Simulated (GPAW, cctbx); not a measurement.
# Bonding in MgAgBr3 as X-rays see it

Question: by how much does bonding change the X-ray structure factors of MgAgBr3, how firmly does DFT give the change, and what does a routine refinement make of it?

The start was made by putting kin elements into a known structure type; the compound need not exist, or be stable, in this form. All numbers below are calculated.

## 1. Relax the structure

The density hangs on the geometry, so cell and atoms are relaxed first, with the symmetry held. The cutoff is set higher than for the density because stress converges slowly with plane waves.

Settings: GPAW 26.7.0, PBE, 570 eV, 3×3×3 k-points, Fermi–Dirac width 0.05 eV, BFGS to 0.03 eV/Å.

```text
cell
1.0
     0.000000000    0.000000000    5.751000000
     7.022000000    0.000000000    0.000000000
    -3.511000000    6.081230385    0.000000000
Ag Br Mg
2 6 2
Direct
0.250000000 0.666666667 0.333333333
0.750000000 0.333333333 0.666666667
0.750000000 0.309299991 0.154649996
0.250000000 0.154649995 0.845350004
0.750000000 0.845350004 0.690700009
0.250000000 0.690700009 0.845350004
0.750000000 0.845350004 0.154649996
0.250000000 0.154649996 0.309299991
0.500000000 0.000000000 0.000000000
0.000000000 0.000000000 0.000000000
```

```console
$ OMP_NUM_THREADS=1 mpirun -n 4 gpaw python run.py > gpaw.log
```

```text
BFGS:    0      -22.709583        3.671880
BFGS:    1      -23.880581        2.702792
BFGS:    2      -25.584591        0.999190
BFGS:    3      -25.702645        0.754797
...
BFGS:   16      -26.114491        0.171020
BFGS:   17      -26.128601        0.080280
BFGS:   18      -26.133114        0.020509
cell  6.5453 7.1420 7.1420  120.00 90.00 90.00
volume 289.136 A^3, largest force 0.018 eV/A, largest stress 0.11 GPa
```

The cell moved far, while the k-mesh and basis were chosen for the start, so the final shape may be somewhat biased.

After 18 steps the volume has changed by +17.7 % and the energy by -3.424 eV; the largest stress left is 0.11 GPa. It took 5.3 min on 4 cores of Intel(R) Xeon(R) Platinum 8488C (Sapphire Rapids) (shared host), peak memory 1.8 GiB.

Relaxed structure: P6_3/mmc (no. 194), a = 7.1420 Å, b = 7.1420 Å, c = 6.5453 Å, α = 90.00°, β = 90.00°, γ = 120.00°.

```csv
atom,mult.,x,y,z
Ag1,2,2/3,1/3,1/4
Br1,6,0.3374,0.1687,3/4
Mg1,2,0,0,1/2
```

## 2. The all-electron density

X-rays see the whole electron density, so the PAW density is rebuilt with its core regions. Subtracting spherical free atoms from the same code cancels the cores and leaves the deformation density Δρ, the part due to bonding.

Settings: PBE, 450 eV, 3×3×3 k-points, Fermi–Dirac width 0.05 eV; primitive cell of 10 atoms.

```console
$ OMP_NUM_THREADS=1 mpirun -n 4 gpaw python run.py > gpaw.log
```

```text
|iter:   1|       0s |  -27.475885 | -0.17 |       |
|iter:   2|       1s |  -27.237098 | -1.67 | -1.32 |
|iter:   3|       2s |  -26.403360 | -1.18 | -1.36 |
...
|iter:   8|       8s |  -26.060468c| -5.98 | -3.93 |
|iter:   9|       9s |  -26.060469c| -7.08 | -4.55c|
|iter:  10|      10s |  -26.060469c| -7.98c| -4.97c|
```

```text
grid (70, 70, 70)  electrons 328.000  moved by bonding 1.769 e
deformation density beyond 0.5 A of the nuclei: max 0.077, min -0.054 e/A^3
atom        x       y       z   Voronoi charge  moment
Ag1    0.2500  0.6667  0.3333      0.435       0.00
Ag2    0.7500  0.3333  0.6667      0.435       0.00
Br3    0.7500  0.3374  0.1687     -0.241       0.00
Br4    0.2500  0.1687  0.8313     -0.241       0.00
Br5    0.7500  0.8313  0.6626     -0.241       0.00
Br6    0.2500  0.6626  0.8313     -0.241       0.00
Br7    0.7500  0.8313  0.1687     -0.241       0.00
Br8    0.2500  0.1687  0.3374     -0.241       0.00
Mg9    0.5000  0.0000  0.0000      0.289       0.00
Mg10   0.0000  0.0000  0.0000      0.289       0.00
mean inner potential of superposed free atoms 11.515 V
total magnetic moment 0.000 muB
```

Deformation density in a plane through the shortest contact of the Br atom at the origin, in 0.01 e/Å³ (clipped at ±99); x from -1.6 to 4.3 Å, y from 2.4 down to -2.4 Å:

```text
  0  -1  -2  -4  -4   .   .   0  -4  -2  -1   0   0   0  -1  -2
  0  -1  -2  -4  -5  -2  -1  -5  -4  -1   0   0   0   0  -1  -1
 -1  -1  -1  -1   0   0  -2  -3  -3  -1   0   0  -1  -1  -1   0
  0   0   1   3   6   6   3   0  -2  -2  -2  -2  -3  -2  -1   0
  0   1   2   3   5   6   5   3  -1  -4  -5  -5  -5  -4   0   2
  0   1   1   0   .  -3   4   5   0  -4   0   .  -1  -4   2   6
  0   1   2   .   .   .   3   7   2  -3   .   .   .  -3   3   8
  0   0   1   3   .  -1   4   5   0  -4   0   .  -1  -4   2   6
  0   0   0   1   1   1   3   2  -1  -4  -5  -4  -5  -3   0   3
  0   0   0   0   1   1   1   0  -1  -3  -3  -2  -2  -2  -1   0
  0   0   0   0   0   0   0   0  -1  -1  -1   0   0  -1  -3  -3
  0   0   0   0  -1  -1  -1  -1   0   0   0   0   0  -2  -4  -4
  0   0  -1  -1  -2  -2  -2  -1  -1   0   0   0  -1  -2  -5   0
```

Atoms in or within 0.15 Å of the plane: Br (0.0, 0.0), Mg (2.6, 0.0) Å. Dots mark points within about 0.45 Å of a nucleus; large values next to them are atomic features.

Br gains most (-0.24 e) and Ag loses most (+0.43 e); Br is the most electronegative element, but the order of the others doesn't follow electronegativity. Such charges fall far short of formal ones, since overlapping free atoms already put density on their neighbours. Along the shortest contact from the Br atom at the map's origin, Br–Mg at 2.65 Å, Δρ is +0.05 e/Å³ at the midpoint and highest, +0.08, 1.05 Å from Br (points within 0.5 Å of a nucleus left out): little piles up between the atoms. At the midpoints of other shortest contacts it is -0.02 (Mg–Mg, 3.27 Å) e/Å³. Point values carry grid noise of about 0.01 e/Å³. The run needed 10 iterations, 21 s.

## 3. Structure factors

The Fourier components of Δρ, added to those of the free atoms, give the static X-ray structure factors; the Mott–Bethe relation turns them into the Fourier components V of the potential that fast electrons feel.

```text
static structure factors of the conventional cell: F in electrons, V (Mott-Bethe) in volts
   h  k  l      d  |F| table  |F| free   |F| DFT   change   |V| free  |V| DFT  change %
   1  0  0  6.1852     7.207     7.260     7.477    0.216     1.013    0.882    -12.9
   1  0  1  4.4955    18.149    18.132    17.624   -0.508     0.278    0.441     58.5
   1  1  0  3.5710    41.776    41.730    41.011   -0.719     1.288    1.433     11.3
   0  0  2  3.2726   242.829   242.763   243.616    0.852     6.322    6.177     -2.3
   2  0  0  3.0926   110.379   110.343   110.659    0.316     2.667    2.619     -1.8
   1  0  2  2.8927    31.605    31.532    31.185   -0.346     1.000    1.046      4.6
   2  0  1  2.7962   217.406   217.386   217.744    0.358     5.673    5.628     -0.8
   1  1  2  2.4127     3.397     3.237     3.375    0.138     0.289    0.302      4.4
   2  1  0  2.3378    11.652    11.716    11.490   -0.227     0.555    0.574      3.5
   2  0  2  2.2477   133.931   133.873   133.830   -0.044     3.369    3.372      0.1
   2  1  1  2.2016    19.975    19.830    19.857    0.027     0.350    0.348     -0.6
   3  0  0  2.0617    35.614    35.423    35.570    0.147     0.841    0.831     -1.2
   1  0  3  2.0575    15.414    15.287    15.470    0.183     0.249    0.237     -4.9
   3  0  1  1.9665     7.755     7.756     7.554   -0.202     0.177    0.190      7.0
```

The largest X-ray change is +0.85 e on 002, 0.4 % of |F|. For electrons V goes as (Z − F)/g², so a change of F counts against Z − F, which is small at low angle and wherever the atoms' terms cancel: |V| of 101 moves by +58.5 % (0.28 to 0.44 V) against -2.8 % in |F|. The tabulated Hartree–Fock atoms differ from the free DFT atoms by up to 0.19 e, so the choice of reference atom matters too.

## 4. Which functional?

The same geometry is run with other functionals, to see whether the bonding signal is larger than the spread between approximations. Free atoms are LDA for LDA and PBE otherwise; meta-GGAs and hybrids keep PBE cores. Any other changed setting is in the row's label.

```csv
run,ΔF 002 (e),ΔF 110 (e),ΔF 101 (e),q(Br) (e),moved (e),time
PBE,+0.852,-0.719,-0.508,-0.241,1.769,21 s
LDA,+0.714,-0.699,-0.479,-0.226,1.619,20 s
r2SCAN,+0.997,-0.776,-0.548,-0.273,2.059,56 s
```

At the base's settings ΔF(002) spans +0.714 to +0.997 e, a spread of 33 % of the PBE value; over the three listed reflections the spread is at most 33 %, so the sign holds and the size hangs on the functional. Times are from shared hosts.

## 5. Refining ordinary atoms against data with bonding

Routine crystallography fits spherical atoms. To see the bias, intensities are simulated from tabulated atoms plus the DFT change ΔF, so that bonding alone can misfit (12710 reflections of the full sphere, merged to the counts below, to 0.45 Å, 0.5 % proportional noise plus counting noise, assumed isotropic U as listed, Δρ smeared by the mean U) and refined with cctbx over different ranges.

| range | data | R1 | GooF | U Ag1 (true 0.006) | U Br1 (true 0.0067) | U Mg1 (true 0.0094) | largest shift (Å) | Δρ max, min (e/Å³) |
| --- | --- | --- | --- | --- | --- | --- | --- | --- |
| all data | 664 | 0.0045 | 1.03 | 0.0060 | 0.0067 | 0.0094 | 0.0001 | 0.26, -0.26 |
| low resolution, d > 0.84 | 121 | 0.0031 | 1.25 | 0.0060 | 0.0067 | 0.0093 | 0.0001 | 0.21, -0.10 |
| high order, d < 0.75 | 501 | 0.0055 | 0.98 | 0.0060 | 0.0067 | 0.0094 | 0.0001 | 0.22, -0.23 |
| occupancies free, d > 0.7 | 193 | 0.0032 | 1.15 | 0.0060 | 0.0067 | 0.0092 | 0.0000 | 0.22, -0.12 |

With all data GooF is 1.03, so at this noise the bonding hardly shows; the top residual peak lies 1.88 Å from Br and 1.88 Å from Br. No U is off by more than 3 s.u. at low resolution. With Ag1 held at 1 and the scale free, the other occupancies refine to Br1 1.000(0.001) and Mg1 0.997(0.003), within three s.u. of full.

## 6. Answer

Bonding moves 1.77 e in the primitive cell of MgAgBr3 and changes the structure factors of the conventional cell in the table above by at most 0.85 e (002, 0.4 %), and among reflections above 2 % of the strongest by up to 3.0 % (100). The shortest bond, Br–Mg, has Δρ = +0.05 e/Å³ at its midpoint. At the base's settings ΔF(002) spans +0.714 to +0.997 e, a spread of 33 % of the PBE value; over the three listed reflections the spread is at most 33 %, so the sign holds and the size hangs on the functional. With all data GooF is 1.03, so at this noise the bonding hardly shows. Limits: static density, frozen cores, no spin–orbit coupling.

[Outputs are excerpts: Python notices, other lines and further rows are left out; steps that failed or that the build refused (PBEsol, TPSS) are not shown.]

[Logs are printed without paths, hosts, clocks, repeated set-up lines and the standing remarks that a program may print on its own settings, such as how far it seeks lower states.]
